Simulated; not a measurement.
**1 ML Cr on W(001), 2 substrate layers: parallel and opposed starts**

Does 1 ML Cr on W(001), 2 substrate layers prefer parallel or opposed moments?

Program: an electronic-structure code. Level of theory: LDA; plane-wave spin-polarised DFT, collinear, PAW, relaxation of atoms; PAW set soft_1. Results are calculated unless marked as measured.

Most raw output is cut from this account.

### Step 1. The structure

The cell holds 3 atoms: 2 W and 1 Cr. Its edges and angles: a = 3.165 Å, b = 3.165 Å, c = 17.002 Å, α = 90.0°, β = 90.0°, γ = 90.0°. pseudomorphic film on a typed substrate lattice, hard-sphere layer spacings, unrelaxed, 14 A of vacuum. Vacuum lies along c.

### Step 2. Coarse relaxation

The atoms that the input leaves free are moved downhill until their forces fall under the threshold; the cell stays fixed.

The input, input.yaml:

```yaml
crystal:
  lattice:
    - [3.16469, 0.0, 0.0]
    - [0.0, 3.16469, 0.0]
    - [0.0, 0.0, 17.002461]
  atoms:
    - { symbol: W, position: [0.0, 0.0, 0.411705] }
    - { symbol: W, position: [0.5, 0.5, 0.504771] }
    - { symbol: Cr, position: [0.0, 0.0, 0.588295], spin: 2.5 }
magnetization:
  spin_polarized: true
kpoints:
  mp_grid: { grid: [10, 10, 1] }
hamiltonian:
  xc: lda
  pseudopotentials: { kind: paw, paw: { folder: soft_1 }, xc_functional: pbe }
scf:
  occupations: { method: fermi_dirac, width: 0.05 }
  lower_state_search: "off"
relax:
  adjacent_minimum: "off"
  f_tol: 0.05
  max_steps: 40
```

Launch:

```bash
dft run input.yaml --threads 4 --pin off --max-ram 8192MiB --backend cpu --events-out ev --progress --plain --runs-dir out
```

It took 21 s on 4 threads of Arm Neoverse V1, shared host; peak memory 0.5 GiB.

Relaxation path:

```tsv
step	energy less that of the first step (eV)	largest force component (eV/Å)
1	0.0000	2.6330
2	-0.3895	0.8275
3	-0.4167	0.2860
4	-0.4259	0.1298
5	-0.4282	0.0319
```

Forces are held to the 8 operations that the run works with; a distortion that breaks them can't arise in this run.

The atoms that moved most (Å):

```tsv
atom	dx	dy	dz	length
W1	0.000	0.000	0.197	0.197
Cr3	0.000	0.000	-0.186	0.186
W2	0.000	0.000	-0.011	0.011
```

The relaxed structure:

```
W Cr
1.0
     3.16469    0.00000    0.00000
     0.00000    3.16469    0.00000
     0.00000    0.00000   17.00246
W Cr
2 1
Cartesian
  0.0000 0.0000 7.1970
  1.5823 1.5823 8.5712
  0.0000 0.0000 9.8166
```

The relaxation ends 143 meV an atom lower, with a largest force component of 0.032 eV/Å.

### Step 3. Relaxation

Starting from the last geometry, the atoms are relaxed further.

input.yaml, the sections that differ from step 2:

```yaml
crystal:
  lattice:
    - [3.16469, 0.0, 0.0]
    - [0.0, 3.16469, 0.0]
    - [0.0, 0.0, 17.002461]
  atoms:
    - { symbol: W, position: [0.0, 0.0, 0.42328903] }
    - { symbol: W, position: [0.5, 0.5, 0.50411698] }
    - { symbol: Cr, position: [0.0, 0.0, 0.57736498], spin: 2.5 }
kpoints:
  mp_grid: { grid: [14, 14, 1] }
relax:
  adjacent_minimum: "off"
  f_tol: 0.01
  max_steps: 60
# magnetization, hamiltonian, scf: as in step 2
```

The job ended after 27 s (4 threads; peak memory 0.59 GiB; 1.7 min of CPU time).

Hardly anything moved in the relaxation; the energy changed by under 0.2 meV an atom.

### Step 4. Run 1 (ferro +)

The density is converged from the given moments; the state reached depends on that start.

All moments start parallel, the simplest order.

input.yaml, the sections that differ from step 3:

```yaml
crystal:
  lattice:
    - [3.16469, 0.0, 0.0]
    - [0.0, 3.16469, 0.0]
    - [0.0, 0.0, 17.002461]
  atoms:
    - { symbol: W, position: [0.0, 0.0, 0.42322154] }
    - { symbol: W, position: [0.5, 0.5, 0.50396203] }
    - { symbol: Cr, position: [0.0, 0.0, 0.57758742], spin: 2.5 }
checkpoint:
  write: ground.run
  compress: false
  write_wavefunctions: false
  write_every: 100000
# magnetization, kpoints, hamiltonian, scf: as in step 3
# relax: removed
```

Run time: 16 s. Hardware: 4 threads; peak memory 0.55 GiB; 63 s of CPU time.

Site moment by atom:

```tsv
atom	site moment (μB)
W1	0.17
W2	-0.13
Cr3	2.03
```

The run ends ferromagnetic, with moments up to 2.03 μB.

### Step 5. Run 2 (antiferro q=(1/2,1/2,0) +−)

Wavevectors q are in fractions of the reciprocal vectors of the first cell as typed.

Now an order with opposed moments, at the same cutoff and smearing.

The cell is doubled to 6 atoms to hold this order.

input.yaml, the sections that differ from step 4:

```yaml
crystal:
  lattice:
    - [6.32938, 0.0, 0.0]
    - [3.16469, 3.16469, 0.0]
    - [0.0, 0.0, 17.002461]
  atoms:
    - { symbol: W, position: [0.0, 0.0, 0.42322154] }
    - { symbol: W, position: [0.5, 0.0, 0.42322154] }
    - { symbol: W, position: [0.0, 0.5, 0.50396203] }
    - { symbol: W, position: [0.5, 0.5, 0.50396203] }
    - { symbol: Cr, position: [0.0, 0.0, 0.57758742], spin: 2.5 }
    - { symbol: Cr, position: [0.5, 0.0, 0.57758742], spin: -2.5 }
kpoints:
  mp_grid: { grid: [7, 14, 1] }
output:
  write_density: true
  write_potential: true
  elf: true
  volumetric_format: npy
# magnetization, hamiltonian, scf, checkpoint: as in step 4
```

Run time: 59 s. Hardware: 4 threads; peak memory 1.2 GiB; 3.8 min of CPU time.

Site moment by atom:

```tsv
atom	site moment (μB)
W1	0.08
W2	-0.08
W3	0.00
W4	0.00
Cr5	1.85
Cr6	-1.85
```

The run ends antiferromagnetic, with moments up to 1.85 μB, 39.4 meV an atom above the first run in free energy.

### Step 6. Start 3: antiferro q=(0,1/2,0) +−

A self-consistent run from these starting moments shows which magnetic state they lead to.

This order needs a doubled cell of 6 atoms.

This run holds the same structure in another cell (a 6.329 → 3.165 Å, b 4.476 → 6.329 Å, γ 45.0 → 90.0°).

input.yaml, the sections that differ from step 5:

```yaml
crystal:
  lattice:
    - [3.16469, 0.0, 0.0]
    - [0.0, 6.32938, 0.0]
    - [0.0, 0.0, 17.002461]
  atoms:
    - { symbol: W, position: [0.0, 0.0, 0.42322154] }
    - { symbol: W, position: [0.0, 0.5, 0.42322154] }
    - { symbol: W, position: [0.5, 0.25, 0.50396203] }
    - { symbol: W, position: [0.5, 0.75, 0.50396203] }
    - { symbol: Cr, position: [0.0, 0.0, 0.57758742], spin: 2.5 }
    - { symbol: Cr, position: [0.0, 0.5, 0.57758742], spin: -2.5 }
kpoints:
  mp_grid: { grid: [14, 7, 1] }
# magnetization, hamiltonian, scf, checkpoint: as in step 5
# output: removed
```

It took 90 s on 4 threads; peak memory 1.2 GiB; 5.8 min of CPU time.

Site moment by atom:

```tsv
atom	site moment (μB)
W1	-0.03
W2	0.03
W3	0.00
W4	0.00
Cr5	1.95
Cr6	-1.95
```

The run ends antiferromagnetic, with moments up to 1.95 μB, 34.7 meV an atom above the first run in free energy.

### Step 7. Energies of the orders

Lowest of the starts tried; no proof of the ground state. Ranking, by row:

```tsv
typed order	final state	order kept	energy over the lowest (meV an atom)	energy (meV a magnetic atom)	largest moment (μB)	net moment (μB a cell)	atoms
ferro +	ferromagnetic	yes	0	0	2.03	2.407	3
antiferro q=(0,1/2,0) +-	antiferromagnetic	yes	34.73	104.2	1.95	0	6
antiferro q=(1/2,1/2,0) +-	antiferromagnetic	yes	39.44	118.3	1.848	0	6
```

### Step 8. Do the couplings give these energies?

Couplings from a run on the lowest state (constrained moments), for some of the shells:

```tsv
pair	distance (Å)	mean J (meV)	range within the shell (meV)
Cr–Cr	3.16	12.4	0
Cr–Cr	4.48	3.41	0
```

With E = −Σ J e·e over ordered pairs, summed pair by pair out to 6.33 Å, the orders cost (meV a magnetic atom):

```tsv
typed order	self-consistent	from the couplings
ferro +	0.0	0.0
antiferro q=(0,1/2,0) +-	104.2	76.8
antiferro q=(1/2,1/2,0) +-	118.3	99.0
```

### Step 9. Outcome

| Property | Result |
| --- | --- |
| lowest state found | ferromagnetic (typed ferro +) |
| largest site moment in that state | 2.03 μB |
| net moment a cell in that state | 2.41 μB |
| next state | antiferromagnetic, 104 meV a magnetic atom higher |

In words: Of the runs that finished, the ferromagnetic state from the start «ferro +» lies lowest, with moments up to 2.03 μB, 104 meV a magnetic atom below the next, an antiferromagnetic state. The couplings rank the orders as the self-consistent runs do; the largest miss is 27.4 meV, on an order at 104 meV.

Caveats: Only free energies at a smearing of 0.05 eV are compared; with states at the Fermi level the differences shift at zero width. Only the starts of this study were tried, which is no proof of the ground state: further patterns and wavevectors are not in the ranking. The program's own search for lower states was off in the run that this rests on.

[Logs and program files are shortened in this print: banners, set-up blocks, solver, clock and traceback lines can be left out without a mark of their own.]

[Logs are printed without paths, hosts, clocks, repeated set-up lines and the standing remarks that a program may print on its own settings, such as how far it seeks lower states.]

[Hosts, paths, dates, database ids (printed as entryN), source tags and the programs' standing remarks are cut or masked in the printed files.]

[Where a cell is said to come from a database of computed structures, the database is the Materials Project.]
